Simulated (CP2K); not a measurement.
**NEXAFS of 3-methylthiophene from linear-response TDDFT**

Aim: the absorption lines of gas-phase 3-methylthiophene (C K edge), atom by atom, and how they depend on functional, basis and the core-level correction.

Calculated with CP2K 2026.2; linear-response TDDFT with core-valence separation, all-electron GAPW.

### 1. The starting structure

Bond lengths: C1–C2 1.491 Å, C2–C3 1.433 Å, C3–C4 1.377 Å, C4–S5 1.708 Å, C2–C6 1.382 Å, S5–C6 1.710 Å, C1–H7 1.095 Å, C1–H8 1.095 Å, C1–H9 1.095 Å, C3–H10 1.084 Å, C4–H11 1.081 Å, C6–H12 1.082 Å. Angles: C1–C2–C3 124.5°, C1–C2–C6 124.8°, C3–C2–C6 110.7°, C2–C1–H7 111.1°, C2–C1–H8 110.1°, C2–C1–H9 110.9°, H7–C1–H8 108.4°, H7–C1–H9 107.8°, H8–C1–H9 108.4°, C2–C3–C4 112.7°, C2–C3–H10 124.4°, C4–C3–H10 122.9°, C3–C4–S5 112.0°, C3–C4–H11 127.8°.

### 2. Geometry

The start structure is a rough guess, built from the bonding pattern.

File run.inp:

```
&GLOBAL
  PROJECT mol
  RUN_TYPE GEO_OPT
  PRINT_LEVEL LOW
  PREFERRED_DIAG_LIBRARY SCALAPACK
&END GLOBAL
&MOTION
  &GEO_OPT
    OPTIMIZER BFGS
    MAX_ITER 60
    MAX_FORCE 6.0E-4
    MAX_DR 6.0E-3
    RMS_DR 3.0E-3
  &END GEO_OPT
&END MOTION
&FORCE_EVAL
  &DFT
    BASIS_SET_FILE_NAME BASIS_MOLOPT_UZH
    POTENTIAL_FILE_NAME POTENTIAL_UZH
    CHARGE 0
    &MGRID
      CUTOFF 320
      REL_CUTOFF 40
    &END MGRID
    &SCF
      EPS_SCF 1.0E-6
      MAX_SCF 60
    &END SCF
    &XC
      &XC_FUNCTIONAL PBE
      &END XC_FUNCTIONAL
    &END XC
  &END DFT
  &SUBSYS
    &CELL
      ABC 13 13 13
      PERIODIC XYZ
    &END CELL
    &TOPOLOGY
      &CENTER_COORDINATES
      &END CENTER_COORDINATES
    &END TOPOLOGY
    &COORD
      C    -1.734600   -0.164200    0.081800
      C    -0.270200    0.101700   -0.003500
      C     0.745400   -0.901900    0.120000
      C     2.017400   -0.388100   -0.002000
      S     2.003200    1.299200   -0.268700
      C     0.294200    1.344600   -0.222000
      H    -2.274700    0.717000    0.443400
      H    -2.127400   -0.429400   -0.904900
      H    -1.941600   -0.990300    0.769800
      H     0.549900   -1.953900    0.291400
      H     2.955700   -0.922600    0.051900
      H    -0.217400    2.288000   -0.357300
    &END COORD
    &KIND C
      BASIS_SET TZV2P-MOLOPT-PBE-GTH-q4
      POTENTIAL GTH-PBE-q4
    &END KIND
    &KIND S
      BASIS_SET TZV2P-MOLOPT-PBE-GTH-q6
      POTENTIAL GTH-PBE-q6
    &END KIND
    &KIND H
      BASIS_SET TZV2P-MOLOPT-PBE-GTH-q1
      POTENTIAL GTH-PBE-q1
    &END KIND
  &END SUBSYS
&END FORCE_EVAL
```

On the command line:

```sh
> OMP_NUM_THREADS=2 cp2k.psmp -i run.inp -o run.out
```

Numbers of over 12 decimals in the logs are rounded to 6 here.

What it wrote:

```text
 [... set-up and first SCF ...]
    17 DIIS/Diag.  0.45E-06    1.2     0.00000045       -42.2026095391 -4.23E-12
  *** SCF run converged in    17 steps ***
  Electronic density on regular grids:        -32.0000000000       -0.0000000000
  Core density on regular grids:               31.9999999973       -0.0000000027
  Total charge density on r-space grids:       -0.0000000027
  Total charge density g-space grids:          -0.0000000027
  Overlap energy of the core charge distribution:               2.81667e-06
[...]
Total charge density on r-space grids:       -0.0000000028
  Total charge density g-space grids:          -0.0000000028
  Overlap energy of the core charge distribution:               2.62042e-06
  Self energy of the core charge distribution:                -99.269338
  Core Hamiltonian energy:                                     29.179030
  Hartree energy:                                              40.971350
  Exchange-correlation energy:                                -13.084535
  Total energy:                                               -42.203490
 ENERGY| Total FORCE_EVAL ( QS ) energy [hartree]            -42.203490
```

Wall time 9.1 min (2 threads of Arm Neoverse V2, shared host); peak memory 1.2 GiB; 15 min of CPU time.

The optimisation converged. Bond lengths (Å): C1–C2 1.503, C2–C3 1.430, C2–C6 1.379, C3–C4 1.375, C4–S5 1.718, S5–C6 1.720, C–H 1.086 to 1.100.

### 3. C K edge, PBEh(45%), aug-cc-pVDZ

One atom of each bonding pattern is excited: C1 (bonded to C and 3 H), C2 (bonded to 3 C), C3 (bonded to 2 C and H), C4 (bonded to C, S and H) and C6 (bonded to C, S and H).

File run.inp:

```
&GLOBAL
  PROJECT mol
  RUN_TYPE ENERGY
  PRINT_LEVEL LOW
  PREFERRED_DIAG_LIBRARY SCALAPACK
&END GLOBAL
&FORCE_EVAL
  &DFT
    BASIS_SET_FILE_NAME EMSL_BASIS_SETS
    POTENTIAL_FILE_NAME POTENTIAL
    AUTO_BASIS RI_XAS MEDIUM
    CHARGE 0
    &MGRID
      CUTOFF 300
      REL_CUTOFF 50
      NGRIDS 5
    &END MGRID
    &QS
      METHOD GAPW
    &END QS
    &POISSON
      PERIODIC NONE
      PSOLVER WAVELET
    &END POISSON
    &SCF
      SCF_GUESS ATOMIC
      EPS_SCF 1.0E-07
      MAX_SCF 60
    &END SCF
    &XC
      &XC_FUNCTIONAL
        &HYB_GGA_XC_PBEH
          _BETA 0.45
        &END HYB_GGA_XC_PBEH
      &END XC_FUNCTIONAL
      &HF
        FRACTION 0.45
        &MEMORY
          MAX_MEMORY 4800
        &END MEMORY
      &END HF
    &END XC
    &XAS_TDP
      &DONOR_STATES
        DEFINE_EXCITED BY_INDEX
        ATOM_LIST 1 2 3 4 6
        STATE_TYPES 1s 1s 1s 1s 1s
        N_SEARCH 10
        LOCALIZE
      &END DONOR_STATES
      TAMM_DANCOFF T
      N_EXCITED 30
      GRID C 150 200
      &KERNEL
        RI_REGION 3
        &XC_FUNCTIONAL
          &HYB_GGA_XC_PBEH
            _BETA 0.45
          &END HYB_GGA_XC_PBEH
        &END XC_FUNCTIONAL
        &EXACT_EXCHANGE
          FRACTION 0.45
        &END EXACT_EXCHANGE
      &END KERNEL
    &END XAS_TDP
    &LOCALIZE
    &END LOCALIZE
  &END DFT
  &SUBSYS
    &CELL
      ABC 14 14 14
      PERIODIC NONE
    &END CELL
    &TOPOLOGY
      &CENTER_COORDINATES
      &END CENTER_COORDINATES
    &END TOPOLOGY
    &COORD
      C    -1.729387   -0.220928    0.070105
      C    -0.262761    0.101917   -0.000817
      C     0.777531   -0.877836    0.058592
      C     2.038086   -0.335079   -0.027960
      S     1.974177    1.374771   -0.182114
      C     0.255099    1.373900   -0.130771
      H    -2.342195    0.683314   -0.029536
      H    -2.022299   -0.916794   -0.729516
      H    -1.987123   -0.699479    1.026325
      H     0.595076   -1.946646    0.159582
      H     2.995361   -0.846878   -0.012763
      H    -0.291564    2.309738   -0.201127
    &END COORD
    &KIND C
      BASIS_SET aug-cc-pVDZ
      POTENTIAL ALL
    &END KIND
    &KIND S
      BASIS_SET aug-cc-pVDZ
      POTENTIAL ALL
    &END KIND
    &KIND H
      BASIS_SET aug-cc-pVDZ
      POTENTIAL ALL
    &END KIND
  &END SUBSYS
&END FORCE_EVAL
```

What it wrote:

```text
[banner, memory and clock lines left out]
 [... set-up lines ...]
 [... banner ...]
 TOTAL NUMBERS AND MAXIMUM NUMBERS
  Total number of            - Atomic kinds:                                   3
                             - Atoms:                                         12
                             - Shell sets:                                    78
                             - Shells:                                        86
                             - Primitive Cartesian functions:                151
                             - Cartesian basis functions:                    208
                             - Spherical basis functions:                    196
  Maximum angular momentum of the orbital basis functions:                     2
 SCF PARAMETERS         Density guess:                                    ATOMIC
                        max_scf:                                              60
                        max_scf_history:                                       0
                        max_diis:                                              4
                        eps_scf:                                        1.00E-07
                        eps_scf_history:                                0.00E+00
                        eps_diis:                                       1.00E-01
                        eps_eigval:                                     1.00E-05
                        level_shift [a.u.]:                             0.000000
                        Mixing method:                           DIRECT_P_MIXING
                        No outer SCF
 Extrapolation method: initial_guess
 Number of electrons:                                                         52
 Number of occupied orbitals:                                                 26
 Number of molecular orbitals:                                                26
 Number of orbital functions:                                                196
 Number of independent orbital functions:                                    196
 SCF WAVEFUNCTION OPTIMIZATION
  Step     Update method      Time    Convergence         Total energy    Change
     1 P_Mix/Diag. 0.40E+00   16.7     1.97306550      -593.8700910542 -5.94E+02
     2 P_Mix/Diag. 0.40E+00    3.5     0.99092985      -592.9092820195  9.61E-01
     3 P_Mix/Diag. 0.40E+00    3.6     0.58150735      -592.4731189887  4.36E-01
     4 P_Mix/Diag. 0.40E+00    3.6     0.34343246      -592.2639243219  2.09E-01
     5 P_Mix/Diag. 0.40E+00    3.5     0.20309435      -592.1578693251  1.06E-01
     6 P_Mix/Diag. 0.40E+00    3.6     0.13039667      -592.1014478321  5.64E-02
     7 P_Mix/Diag. 0.40E+00    3.5     0.08340248      -592.0702760038  3.12E-02
     8 DIIS/Diag.  0.16E-02    3.5     0.06529968      -592.0525747636  1.77E-02
     9 DIIS/Diag.  0.19E-03    3.5     0.00011488      -592.0275463605  2.50E-02
    10 DIIS/Diag.  0.15E-03    3.6     0.00108266      -592.0275464275 -6.70E-08
    11 DIIS/Diag.  0.85E-04    3.6     0.00034593      -592.0275465584 -1.31E-07
    12 DIIS/Diag.  0.14E-04    3.5     0.00004085      -592.0275465754 -1.69E-08
    13 DIIS/Diag.  0.53E-05    3.5     0.00000728      -592.0275465757 -3.46E-10
    14 DIIS/Diag.  0.31E-05    3.5     0.00000409      -592.0275465758 -5.31E-11
    15 DIIS/Diag.  0.14E-05    3.6     0.00000234      -592.0275465758 -1.00E-11
    16 DIIS/Diag.  0.22E-06    3.5     0.00000039      -592.0275465758 -3.07E-12
    17 DIIS/Diag.  0.17E-06    3.5     0.00000029      -592.0275465758 -3.41E-13
    18 DIIS/Diag.  0.24E-07    3.6     0.00000001      -592.0275465758 -4.55E-13
  *** SCF run converged in    18 steps ***
  Electronic density on regular grids:        -35.7381489555       16.2618510445
  Core density on regular grids:               52.0000000000       -0.0000000000
  Hard and soft densities (Lebedev):         -240.7891309871     -224.5272799289
  Total Rho_soft + Rho1_hard - Rho1_soft      -52.0000000136
  Total charge density (r-space):              -0.0000000136
  Total Rho_soft + Rho0_soft (g-space):         0.0000000985
  Overlap energy of the core charge distribution:               9.44243e-06
  Self energy of the core charge distribution:               -325.970069
  Core Hamiltonian energy:                                   -262.164948
  Hartree energy:                                             108.523266
  Exchange-correlation energy:                                 -9.643598
  Hartree-Fock Exchange energy:                               -23.878981
  GAPW| Exc from hard and soft atomic rho1:                   -21.213728
  GAPW| local Eh = 1 center integrals:                        -57.679498
  Total energy:                                              -592.027547
  !===========================================================================!
  !                              XAS TDP                                      !
  !    Starting TDDFPT driven X-rays absorption spectroscopy calculations     !
  !===========================================================================!
  # Create and initialize the XAS_TDP environment
 LOCALIZE| The spread relative to a set of orbitals is computed
 LOCALIZE| Orbitals to be localized: Those with index between          1 and       10
 LOCALIZE| Spread defined by the Berry phase operator
[...]
[... set-up lines ...]
  XAS_TDP| Exact Exchange Kernel: Yes
  EXACT_EXCHANGE| Scale: 0.450
  EXACT_EXCHANGE| Potential : Coulomb
  EXACT_EXCHANGE| EPS_SCREENING: 1.0E-08
  XAS_TDP| Overlap matrix occupation:  1.00
  # Localizing core orbitals for better identification
    Spread Functional     sum_in -w_i ln(|z_in|^2)    sum_in w_i(1-|z_in|^2)
                          sum_in w_i(1-|z_in|^2)/n
    Initial Spread (Berry) :                 1.5564005195        1.5532160577
                                             0.1553216058
    Localization by iterative Jacobi rotation
    Localization  for spin   1 converged in   5720 iterations
    Spread Functional     sum_in -w_i ln(|z_in|^2)    sum_in w_i(1-|z_in|^2)
                          sum_in w_i(1-|z_in|^2)/n
    Total Spread (Berry) :                   1.2990808449        1.2971318459
                                             0.1297131846
  # Diagonalize localized MOs wrt the KS matrix in the subspace of each excited
    atom for better donor state identification.
  # Assign the relevant subset of the   10  lowest energy MOs to excited atoms
                    Associated    Associated        Distance to   MO spread (Ang^2)
  Spin  MO index    atom index     atom kind    MO center (Ang)   -w_i ln(|z_ij|^2)
     1         2             4             C          3.107E-05           2.756E-02
     1         3             6             C          3.393E-05           2.756E-02
     1         4             2             C          1.804E-05           2.756E-02
     1         5             3             C          1.279E-05           2.757E-02
     1         6             1             C          5.847E-06           2.757E-02
  # Integrating the xc kernel on the atomic grids ...
      Excited atom, natoms in RI_REGION:
                 1                    9
                 2                   11
                 3                   10
                 4                    7
                 6                    8
  # Computing the RI 3-center Coulomb integrals ...
  # Computing the RI 3-center Exchange integrals for batch    1(/   3) of 2 atoms of kind: C
  # Start of calculations for donor state of type 1s for atom   3 of kind C
    The following localized MO(s) have been associated with the donor state(s)
    based on the overlap with the components of a minimal STO basis:
                                             Spin   MO index     overlap(sum)
                                                1          5          0.97579
    The next best overlap for spin 1 is 0.00000 for MO with index    1
    Mulliken population analysis retricted to the associated MO(s) yields:
                                                  Spin  MO index     charge
                                                     1         5      0.974
    Calculations done:
    First singlet XAS excitation energy (eV):                281.679225
  # Start of calculations for donor state of type 1s for atom   4 of kind C
    The following localized MO(s) have been associated with the donor state(s)
    based on the overlap with the components of a minimal STO basis:
                                             Spin   MO index     overlap(sum)
                                                1          2          0.98153
    The next best overlap for spin 1 is 0.00000 for MO with index    1
    Mulliken population analysis retricted to the associated MO(s) yields:
                                                  Spin  MO index     charge
                                                     1         2      0.980
    Calculations done:
    First singlet XAS excitation energy (eV):                281.864328
  # Computing the RI 3-center Exchange integrals for batch    2(/   3) of 1 atoms of kind: C
  # Start of calculations for donor state of type 1s for atom   6 of kind C
    The following localized MO(s) have been associated with the donor state(s)
    based on the overlap with the components of a minimal STO basis:
                                             Spin   MO index     overlap(sum)
                                                1          3          0.97636
    The next best overlap for spin 1 is 0.00000 for MO with index    1
    Mulliken population analysis retricted to the associated MO(s) yields:
                                                  Spin  MO index     charge
                                                     1         3      0.975
    Calculations done:
    First singlet XAS excitation energy (eV):                281.934363
  # Computing the RI 3-center Exchange integrals for batch    3(/   3) of 2 atoms of kind: C
  # Start of calculations for donor state of type 1s for atom   1 of kind C
    The following localized MO(s) have been associated with the donor state(s)
    based on the overlap with the components of a minimal STO basis:
                                             Spin   MO index     overlap(sum)
                                                1          6          0.98899
    The next best overlap for spin 1 is 0.00000 for MO with index    1
    Mulliken population analysis retricted to the associated MO(s) yields:
                                                  Spin  MO index     charge
                                                     1         6      0.988
    Calculations done:
    First singlet XAS excitation energy (eV):                283.860497
  # Start of calculations for donor state of type 1s for atom   2 of kind C
    The following localized MO(s) have been associated with the donor state(s)
    based on the overlap with the components of a minimal STO basis:
                                             Spin   MO index     overlap(sum)
                                                1          4          0.98307
    The next best overlap for spin 1 is 0.00000 for MO with index    1
    Mulliken population analysis retricted to the associated MO(s) yields:
                                                  Spin  MO index     charge
                                                     1         4      0.982
    Calculations done:
    First singlet XAS excitation energy (eV):                282.025540
  !===========================================================================!
  !     End of TDDFPT driven X-rays absorption spectroscopy calculations      !
  !===========================================================================!
 ENERGY| Total FORCE_EVAL ( QS ) energy [hartree]           -592.027547
```

The job ended after 1.8 min (2 threads; peak memory 2.4 GiB).

196 basis functions. The leading line of an atom is its first one with 35 % of the strongest within 2.5 eV of its lowest line over the strength cut. The first lines with a strength over 0.0015, states within 0.01 eV together:

```csv
atom,energy (eV),states,"strength, one atom"
C1 (bonded to C and 3 H),283.86,1,0.0047
,284.42,1,0.0167
,284.59,1,0.0209
,285.42,1,0.0036
,285.63,2,0.0027
,286.15,1,0.0104
,286.51,1,0.0017
C2 (bonded to 3 C),282.03,1,0.0498
,284.16,1,0.0077
,285.31,1,0.0031
,285.55,1,0.0041
,285.99,1,0.0016
,286.26,1,0.0030
,286.99,1,0.0035
C3 (bonded to 2 C and H),281.68,1,0.0447
,284.11,1,0.0080
,284.21,1,0.0096
,284.87,1,0.0023
,285.12,1,0.0046
,285.54,1,0.0038
,285.94,1,0.0022
"C4 (bonded to C, S and H)",281.86,1,0.0504
,284.44,1,0.0296
,284.89,1,0.0136
,285.66,1,0.0054
,286.52,1,0.0032
,287.14,1,0.0020
,287.32,1,0.0037
"C6 (bonded to C, S and H)",281.93,1,0.0478
,284.26,1,0.0283
,284.82,1,0.0168
,285.55,1,0.0032
,286.00,1,0.0038
,286.25,1,0.0034
,286.27,1,0.0030
```

On this uncorrected scale the thresholds (GW2X ionisation energy less its shift, from the run below) lie at C1 285.9, C2 286.3, C3 286.0, C4 286.7 and C6 286.5 eV; lines above them are discretised continuum.

Broadened with Gaussians of full width 0.5 eV, alike atoms added (oscillator strength per eV; rows of zeros left out):

```csv
E (eV),sum,C1,C2,C3
281.00,0.001,0.000,0.000,0.001
281.25,0.013,0.000,0.000,0.011
281.50,0.097,0.000,0.005,0.059
281.75,0.262,0.000,0.040,0.079
282.00,0.281,0.000,0.092,0.027
282.25,0.104,0.000,0.054,0.002
282.50,0.012,0.000,0.008,0.000
283.50,0.003,0.002,0.000,0.000
283.75,0.020,0.009,0.002,0.005
284.00,0.080,0.014,0.011,0.024
284.25,0.171,0.036,0.013,0.030
284.50,0.177,0.065,0.004,0.011
284.75,0.119,0.039,0.001,0.007
285.00,0.069,0.008,0.003,0.011
285.25,0.043,0.007,0.009,0.012
285.50,0.053,0.011,0.013,0.012
285.75,0.054,0.011,0.009,0.012
286.00,0.058,0.018,0.008,0.010
286.25,0.061,0.025,0.009,0.005
286.50,0.054,0.025,0.005,0.007
286.75,0.054,0.026,0.005,0.013
287.00,0.070,0.035,0.009,0.012
287.25,0.096,0.051,0.013,0.006
287.50,0.103,0.042,0.016,0.007
287.75,0.073,0.014,0.014,0.015
288.00,0.047,0.007,0.011,0.017
288.25,0.043,0.012,0.010,0.011
288.50,0.055,0.024,0.011,0.007
288.75,0.055,0.026,0.010,0.007
289.00,0.039,0.018,0.009,0.003
289.25,0.031,0.009,0.012,0.002
```

(Part 1 of 2 ends here.)

[Banner, clock and machine lines of the logs are left out without a mark of their own.]

[Logs are printed without paths, hosts, clocks, repeated set-up lines and the standing remarks that a program may print on its own settings, such as how far it seeks lower states.]

[Hosts, paths, dates, database ids (printed as entryN), source tags and the programs' standing remarks are cut or masked in the printed files.]
